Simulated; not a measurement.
# Magnetic state of 1 ML Ni on Os(0001), fcc site, 2 substrate layers from several starts

Wanted: the moments of 1 ML Ni on Os(0001), fcc site, 2 substrate layers and the energy of each order that was tried.

Method: LDA; plane-wave spin-polarised DFT, collinear, PAW, relaxation of atoms; PAW set soft_1.

## 1. Set-up

The cell holds 3 atoms: 2 Os and 1 Ni. Its edges and angles: a = 2.734 Å, b = 2.734 Å, c = 18.235 Å, α = 90.0°, β = 90.0°, γ = 120.0°. pseudomorphic film on a typed substrate lattice, hard-sphere layer spacings, unrelaxed, 14 A of vacuum. Vacuum lies along c.

Structure file:

```cif
data_structure
_symmetry_space_group_name_H-M 'P 1'
_symmetry_Int_Tables_number 1
_cell_length_a 2.7341
_cell_length_b 2.7341
_cell_length_c 18.2347
_cell_angle_alpha 90.000
_cell_angle_beta 90.000
_cell_angle_gamma 120.000
_cell_volume 118.05
loop_
_atom_site_label
_atom_site_type_symbol
_atom_site_fract_x
_atom_site_fract_y
_atom_site_fract_z
_atom_site_occupancy
Os1 Os 0.00000 0.00000 0.38388 1
Os2 Os 0.66667 0.33333 0.50233 1
Ni3 Ni 0.33333 0.66667 0.61612 1
```

## 2. Coarse relaxation

The atoms that the input leaves free are moved downhill until their forces fall under the threshold; the cell stays fixed.

input.yaml reads:

```yaml
crystal:
  lattice:
    - [2.7341, 0.0, 0.0]
    - [-1.36705, 2.3678, 0.0]
    - [0.0, 0.0, 18.234685]
  atoms:
    - { symbol: Os, position: [0.0, 0.0, 0.383884] }
    - { symbol: Os, position: [0.666667, 0.333333, 0.502331] }
    - { symbol: Ni, position: [0.333333, 0.666667, 0.616116], spin: 1.0 }
magnetization:
  spin_polarized: true
kpoints:
  mp_grid: { grid: [10, 10, 1] }
hamiltonian:
  xc: lda
  pseudopotentials: { kind: paw, paw: { folder: soft_1 }, xc_functional: pbe }
scf:
  occupations: { method: fermi_dirac, width: 0.1 }
  lower_state_search: "off"
relax:
  adjacent_minimum: "off"
  f_tol: 0.05
  max_steps: 40
```

The run is started by

```bash
> dft run input.yaml --threads 4 --pin off --max-ram 8192MiB --backend cpu --events-out ev --progress --plain --runs-dir out
```

Numbers of over 12 decimals in the logs are rounded to 6 here.

Log:

```text
Warning: the atoms were moved onto the symmetric positions of the space group found under crystal.symmetry.tolerance 1.0e-5 (fractional; no operation is sought that the atoms, as they stand in a round, miss by more than twice it, and no atom is moved by as much as it), and the run uses the moved positions. Before a round's move an operation carried an atom to 2.73e-6 Å from where it should land, the largest such dist [...]
Engine: dft, aarch64-unknown-linux-gnu
Pseudopotentials: kind: paw
Pseudopotential: Os, paw, valence charge 16, recommended cutoff 420 eV (normal), soft_1/Os.paw
Pseudopotential: Ni, paw, valence charge 18, recommended cutoff 420 eV (normal), soft_1/Ni.paw
Functional definition: SPW92
  exchange = slater_x
  correlation = pw_c
Crystal: 3 atoms, lattice volume = 118.048 Å³
Basis set: ecut = 420 eV, 2311 PW (Γ)
Bands: 31, of which v1, the nominal top of the filled ones, is band 25 counted from 1 (24 counted from 0)
Symmetry: 6 space group operations
Space group: P3m1 (ITA 156), of the structure as read, at distance tolerance 4.9e-5 Å
Magnetic group: BNS 156.49 (UNI 1279), of the structure as read, at distance tolerance 4.9e-5 Å
k-points: 14 of 100 (time reversal used)
Non-local potential: Os, projectors of the file, l = 0: 3, l = 1: 2, l = 2: 2, l = 3: 1
Non-local potential: Ni, projectors of the file, l = 0: 3, l = 1: 2, l = 2: 3, l = 3: 1
PAW form: soft (Blöchl's): semilocal exchange-correlation on the pseudo side does not see the compensation charge
PAW frozen core: Os, regenerated for the run's functional, and the local potential with it (the file was generated under x = pbe(κ = 0.804, μ = 0.219515), c = pbe(β = 0.066725))
PAW frozen core: Ni, regenerated for the run's functional, and the local potential with it (the file was generated under x = pbe(κ = 0.804, μ = 0.219515), c = pbe(β = 0.066725))
PAW one-centre angular grid: Os, 590 points (default); XC on 64 Gauss nodes
PAW one-centre angular grid: Ni, 590 points (default); XC on 64 Gauss nodes
Initial density: superposition of atomic densities (neutral atoms: chi_scale 0, normalization atom)
Starting moments: Σ|m| = 1 μB on 1 of 3 sites
Initial wavefunctions: pseudopotential atomic-orbital guess
Functional: x = slater, c = lda
SCF iter   1: F=—  HF=-28011.592019 eV  |F-HF|=—  |Δ(HF+E_count)|=         —  Δρ=9.35e-2 (↑2.91e-2 ↓9.35e-2)  dr2=3.70e1  dr2_m=1.44e0  M=0.105 μB ∫|m|=0.190 μB  β_m=0.30  ethr=3.10e-3  ⟨swp⟩=8.4  Hψ=4345  notcnv=0
preconditioner: auto → LDOS  [metal: Δε(μ)=0.040 eV  Ē_g=6.250 eV  σ=0.100 eV  W_gap=0.10  n_scr=12 (ndim 8)  ℏωp=17.4 eV  f_vac=0.565  D(μ)=2.18/eV (n_scr^D=10)]
spin=Collinear: LDOS preconditioning applied to the charge; magnetization (m = ρ↑ − ρ↓) channel mixes plain (no charge-response kernel on spin).
SCF iter   2: F=—  HF=-28009.839119 eV  |F-HF|=—  |Δ(HF+E_count)|=    1.75e0  Δρ=2.46e-2 (↑2.46e-2 ↓1.29e-2)  dr2=2.20e0  dr2_m=1.47e-1  M=0.363 μB ∫|m|=0.507 μB  β_m=0.30  ethr=3.10e-3  ⟨swp⟩=3.0  Hψ=1953  notcnv=0
SCF iter   3: F=—  HF=-28009.539596 eV  |F-HF|=—  |Δ(HF+E_count)|=   3.00e-1  Δρ=1.98e-2 (↑7.17e-3 ↓1.98e-2)  dr2=1.02e0  dr2_m=1.37e-1  M=0.304 μB ∫|m|=0.435 μB  β_m=0.30  ethr=3.10e-3  ⟨swp⟩=2.1  Hψ=1431  notcnv=0
SCF iter   4: F=—  HF=-28009.506315 eV  |F-HF|=—  |Δ(HF+E_count)|=   3.33e-2  Δρ=1.29e-2 (↑1.29e-2 ↓1.17e-2)  dr2=1.43e0  dr2_m=2.47e-3  M=0.456 μB ∫|m|=0.592 μB  β_m=1.00  ethr=2.03e-3  ⟨swp⟩=2.0  Hψ=1149  notcnv=0
SCF iter   5: F=—  HF=-28009.492614 eV  |F-HF|=—  |Δ(HF+E_count)|=   1.37e-2  Δρ=6.36e-3 (↑6.36e-3 ↓2.76e-3)  dr2=7.88e-2  dr2_m=1.49e-2  M=0.369 μB ∫|m|=0.523 μB  β_m=0.30  ethr=2.03e-3  ⟨swp⟩=1.1  Hψ=1042  notcnv=0
SCF iter   6: F=—  HF=-28009.483888 eV  |F-HF|=—  |Δ(HF+E_count)|=   8.73e-3  Δρ=5.60e-3 (↑3.43e-3 ↓5.60e-3)  dr2=1.08e-2  dr2_m=2.18e-2  M=0.332 μB ∫|m|=0.480 μB  β_m=0.30  ethr=1.58e-4  ⟨swp⟩=2.0  Hψ=1359  notcnv=0
[...]
SCF iter  15: F=—  HF=-28009.492908 eV  |F-HF|=—  |Δ(HF+E_count)|=   1.89e-5  Δρ=1.10e-4 (↑1.10e-4 ↓5.72e-5)  dr2=5.79e-5  dr2_m=1.32e-6  M=0.007 μB ∫|m|=0.010 μB  β_m=0.72  ethr=1.25e-7  ⟨swp⟩=3.9  Hψ=3325  notcnv=0
iter 16 did not close the SCF: its close was put off for a magnetic moment that had not settled (scf_convergence_deferred on its scf_iter line)
SCF iter  16: F=-28009.492913 eV  HF=-28009.492920 eV  |F-HF|=6.81e-6  |Δ(HF+E_count)|=   1.23e-5  Δρ=4.11e-5 (↑2.32e-5 ↓4.11e-5)  dr2=7.25e-6  dr2_m=1.38e-7  M=-0.002 μB ∫|m|=0.003 μB  β_m=0.68  ethr=1.16e-7  ⟨swp⟩=4.5  Hψ=2680  notcnv=0
iter 17 did not close the SCF: its close was put off for a magnetic moment that had not settled (scf_convergence_deferred on its scf_iter line)
SCF iter  17: F=-28009.492920 eV  HF=-28009.492920 eV  |F-HF|=1.95e-7  |Δ(HF+E_count)|=   1.70e-7  Δρ=1.07e-5 (↑2.68e-6 ↓1.07e-5)  dr2=2.25e-7  dr2_m=3.22e-8  M=-0.001 μB ∫|m|=0.001 μB  β_m=0.68  ethr=1.45e-8  ⟨swp⟩=2.1  Hψ=2290  notcnv=0
SCF iter  18: F=-28009.492920 eV  HF=-28009.492920 eV  |F-HF|=4.79e-8  |Δ(HF+E_count)|=   2.93e-8  Δρ=3.49e-6 (↑3.49e-6 ↓2.81e-6)  dr2=5.78e-8  dr2_m=2.07e-9  M=0.000 μB ∫|m|=0.000 μB  ethr=4.50e-10  ⟨swp⟩=1.0  Hψ=2447  notcnv=0
WARN: the starting moments were not kept: the SCF closed with an absolute magnetisation of 9.6e-5 μB, where they sum to 1 μB in size (1 site). That is at most 0.1 of that sum. Measured as dr2_m measures the in/out step, that magnetisation stands 1.0e-8 eV from none, at or under the dr2_threshold of 6.3e-5 eV: it is no larger than a step whose dr2_m would equal this threshold. The system may hold no moment; this SCF s [...]
SCF 1 converged in 18 iterations: F = -28009.492920 eV  dr2 = 5.78e-8
[...]
relax step   1: F+E_penalty+E_count = -28009.49292002 eV  Δ(F+E_penalty+E_count) = +0.000e0 eV  max|allowed force component| = 1.793e0 eV/Å  Δτ_max = 0.0000 Å  (18 SCF iters, dr2 threshold 6.25e-5 eV, accepted)
[...]
relax step   2: F+E_penalty+E_count = -28009.52117495 eV  Δ(F+E_penalty+E_count) = -2.825e-2 eV  max|allowed force component| = 2.724e0 eV/Å  Δτ_max = 0.1953 Å  (12 SCF iters, dr2 threshold 1.00e-4 eV, accepted)
[...]
relax step   4: F+E_penalty+E_count = -28009.67150801 eV  Δ(F+E_penalty+E_count) = -2.597e-3 eV  max|allowed force component| = 1.062e-1 eV/Å  Δτ_max = 0.0076 Å  (9 SCF iters, dr2 threshold 7.59e-6 eV, accepted)
[...]
relax step   5: F+E_penalty+E_count = -28009.67193837 eV  Δ(F+E_penalty+E_count) = -4.304e-4 eV  max|allowed force component| = 1.002e-3 eV/Å  Δτ_max = 0.0055 Å  (12 SCF iters, accepted)
SCF converged after 12 iterations
Magnetization: -0.0000 μB (25.0000 up, 25.0000 down)
Absolute magnetization: 0.0000 μB (∫|ρ↑−ρ↓|, with the PAW one-centre terms)
Spin contamination: 0.0000 ħ² per cell (⟨S²⟩ above its minimum at these occupations)
Per-site moments (μB) at R_I (Å): [(9.935101538852763e-7, 1.062367), (-3.0748857705892653e-7, 1.041578), (-1.3626033155308527e-5, 1.041578)]
Free energy (F): -28009.671938 eV
Harris-Foulkes:  -28009.671938 eV  (|F-HF|=4.51e-9)
Internal energy: -28009.557816 eV  (E = F + TS)
E sigma→0 (E₀):  -28009.614877 eV
Entropy (-TS):   -0.114122 eV (-38.041 meV/atom)
Fermi energy:    4.298970 eV
--- Per-component energies (eV) ---
  E_band       = -1341.049659
  E_kinetic    = 1320.980645
  E_local      = -53885.158764  (includes V_loc(G=0)·N_el)
  E_nonlocal   = 297.497602
  E_hartree    = 26336.834291
  E_xc         = -573.372703
  E_vxc        = -632.676629  (∫ρ·V_xc dr)
  E_paw        = -19157.443366  (= ΣΔE_a)
  E_vpaw       = -1115.363615  (= ΣTr[D̂ρ^β])
  E_aug_tail   = 0.001815  (compensation charges beyond the density's cutoff)
  E_ewald      = 17649.942896
  E_core_change = 1.159767  (= ΣΔE_core)
  E_smearing   = -0.114122  (= −TS)
  E_closure    = 0.000000  (closes the sum)
  Σ components = -28009.671938   (vs F -28009.671938, Δ=0.00e0)
--- Forces (eV/Å), atoms counted from 1 ---
  atom   1  Os     0.00000000     0.00000000     0.00056059
  atom   2  Os     0.00000000     0.00000000     0.00040892
  atom   3  Ni     0.00000000    -0.00000000    -0.00101858
  max |Σ_I F_I| component: 4.91e-5 eV/Å
--- Relaxed structure (5 steps of the walk, 5 accepted, 0 SCFs on fresh bases) ---
  F+E_penalty+E_count = -28009.67193837 eV   max|allowed force component| = 1.002e-3 eV/Å
  atoms:
    - { symbol: Os, position: [9.215822249577294e-19, 1.8431644499154587e-18, 0.390351] }
    - { symbol: Os, position: [0.666667, 0.333333, 0.501950] }
    - { symbol: Ni, position: [0.333333, 0.666667, 0.610030] }
```

The job ended after 17 s (4 threads of Arm Neoverse V1, shared host; peak memory 0.41 GiB).

Relaxation path:

| step | energy less that of the first step (eV) | largest force component (eV/Å) |
| --- | --- | --- |
| 1 | 0.0000 | 1.7928 |
| 2 | -0.0283 | 2.7242 |
| 3 | -0.1760 | 0.3484 |
| 4 | -0.1786 | 0.1062 |
| 5 | -0.1790 | 0.0010 |

Forces are held to the 6 operations that the run works with; a distortion that breaks them can't arise in this run.

The atoms that moved most (Å):

| atom | dx | dy | dz | length |
| --- | --- | --- | --- | --- |
| Os1 | 0.000 | 0.000 | 0.118 | 0.118 |
| Ni3 | 0.000 | 0.000 | -0.111 | 0.111 |
| Os2 | 0.000 | 0.000 | -0.007 | 0.007 |

The relaxed structure:

```xyz
3
Lattice="2.7341 0.0000 0.0000 -1.3670 2.3678 0.0000 0.0000 0.0000 18.2347" Properties=species:S:1:pos:R:3
Os    0.0000    0.0000    7.1179
Os    1.3670    0.7893    9.1529
Ni    0.0000    1.5785   11.1237
```

The relaxation ends 60 meV an atom lower, with a largest force component of 0.0010 eV/Å.

## 3. Relaxing the structure

The relaxation goes on from the geometry reached so far.

input.yaml, the sections that differ from step 2:

```yaml
crystal:
  lattice:
    - [2.73409997, 0.0, 0.0]
    - [-1.36704998, 2.36780003, 0.0]
    - [0.0, 0.0, 18.234685]
  atoms:
    - { symbol: Os, position: [0.0, 0.0, 0.39035128] }
    - { symbol: Os, position: [0.66666667, 0.33333333, 0.50195003] }
    - { symbol: Ni, position: [0.33333333, 0.66666667, 0.61002969], spin: 1.0 }
kpoints:
  mp_grid: { grid: [16, 16, 1] }
relax:
  adjacent_minimum: "off"
  f_tol: 0.01
  max_steps: 60
# magnetization, hamiltonian, scf: as in step 2
```

Log:

```text
[...]
Crystal: 3 atoms, lattice volume = 118.048 Å³
Basis set: ecut = 420 eV, 2311 PW (Γ)
Bands: 31, of which v1, the nominal top of the filled ones, is band 25 counted from 1 (24 counted from 0)
Symmetry: 6 space group operations
[...]
k-points: 30 of 256 (time reversal used)
[...]
Starting moments: Σ|m| = 1 μB on 1 of 3 sites
[...]
SCF iter   1: F=—  HF=-28011.806188 eV  |F-HF|=—  |Δ(HF+E_count)|=         —  Δρ=9.18e-2 (↑2.81e-2 ↓9.18e-2)  dr2=3.52e1  dr2_m=1.43e0  M=0.106 μB ∫|m|=0.189 μB  β_m=0.30  ethr=3.10e-3  ⟨swp⟩=8.8  Hψ=9621  notcnv=0
[...]
SCF iter  19: F=-28009.662149 eV  HF=-28009.662149 eV  |F-HF|=1.67e-10  |Δ(HF+E_count)|=  2.18e-11  Δρ=3.14e-7 (↑1.40e-7 ↓3.14e-7)  dr2=2.07e-10  dr2_m=1.84e-11  M=0.000 μB ∫|m|=0.000 μB  ethr=2.99e-11  ⟨swp⟩=1.0  Hψ=3969  notcnv=0
[...]
SCF 1 converged in 19 iterations: F = -28009.662149 eV  dr2 = 2.07e-10
[...]
relax step   1: F+E_penalty+E_count = -28009.66214876 eV  Δ(F+E_penalty+E_count) = +0.000e0 eV  max|allowed force component| = 9.438e-2 eV/Å  Δτ_max = 0.0000 Å  (19 SCF iters, dr2 threshold 2.50e-6 eV, accepted)
[...]
relax step   2: F+E_penalty+E_count = -28009.66219623 eV  Δ(F+E_penalty+E_count) = -4.747e-5 eV  max|allowed force component| = 7.417e-2 eV/Å  Δτ_max = 0.0058 Å  (9 SCF iters, dr2 threshold 5.57e-7 eV, accepted)
[...]
relax step   4: F+E_penalty+E_count = -28009.66237900 eV  Δ(F+E_penalty+E_count) = -2.643e-5 eV  max|allowed force component| = 2.642e-3 eV/Å  Δτ_max = 0.0015 Å  (10 SCF iters, accepted)
SCF converged after 10 iterations
Magnetization: 0.0000 μB (25.0000 up, 25.0000 down)
Absolute magnetization: 0.0000 μB (∫|ρ↑−ρ↓|, with the PAW one-centre terms)
[...]
Per-site moments (μB) at R_I (Å): [(-1.7897175207268157e-6, 1.064100), (1.962596578050009e-6, 1.040411), (2.3763120367763373e-5, 1.040411)]
Free energy (F): -28009.662379 eV
[...]
Internal energy: -28009.536772 eV  (E = F + TS)
E sigma→0 (E₀):  -28009.599575 eV
Entropy (-TS):   -0.125607 eV (-41.869 meV/atom)
Fermi energy:    4.324644 eV
[...]
--- Forces (eV/Å), atoms counted from 1 ---
  atom   1  Os     0.00000000     0.00000000     0.00128585
  atom   2  Os     0.00000000     0.00000000    -0.00267200
  atom   3  Ni     0.00000000    -0.00000000     0.00129500
  max |Σ_I F_I| component: 9.11e-5 eV/Å
--- Relaxed structure (4 steps of the walk, 4 accepted, 0 SCFs on fresh bases) ---
  F+E_penalty+E_count = -28009.66237900 eV   max|allowed force component| = 2.642e-3 eV/Å
  atoms:
    - { symbol: Os, position: [-1.0815252193992503e-19, 0, 0.390223] }
    - { symbol: Os, position: [0.666667, 0.333333, 0.502113] }
    - { symbol: Ni, position: [0.333333, 0.666667, 0.609994] }
```

Wall time 28 s (4 threads); peak memory 0.47 GiB; 1.8 min of CPU time.

No atom moved by 0.005 Å in the relaxation.

(Continued in part 2 of 2.)

[Logs and program files are shortened in this print: banners, set-up blocks, solver, clock and traceback lines can be left out without a mark of their own.]

[Logs are printed without paths, hosts, clocks, repeated set-up lines and the standing remarks that a program may print on its own settings, such as how far it seeks lower states.]

[Hosts, paths, dates, database ids (printed as entryN), source tags and the programs' standing remarks are cut or masked in the printed files.]

[Where a cell is said to come from a database of computed structures, the database is the Materials Project.]
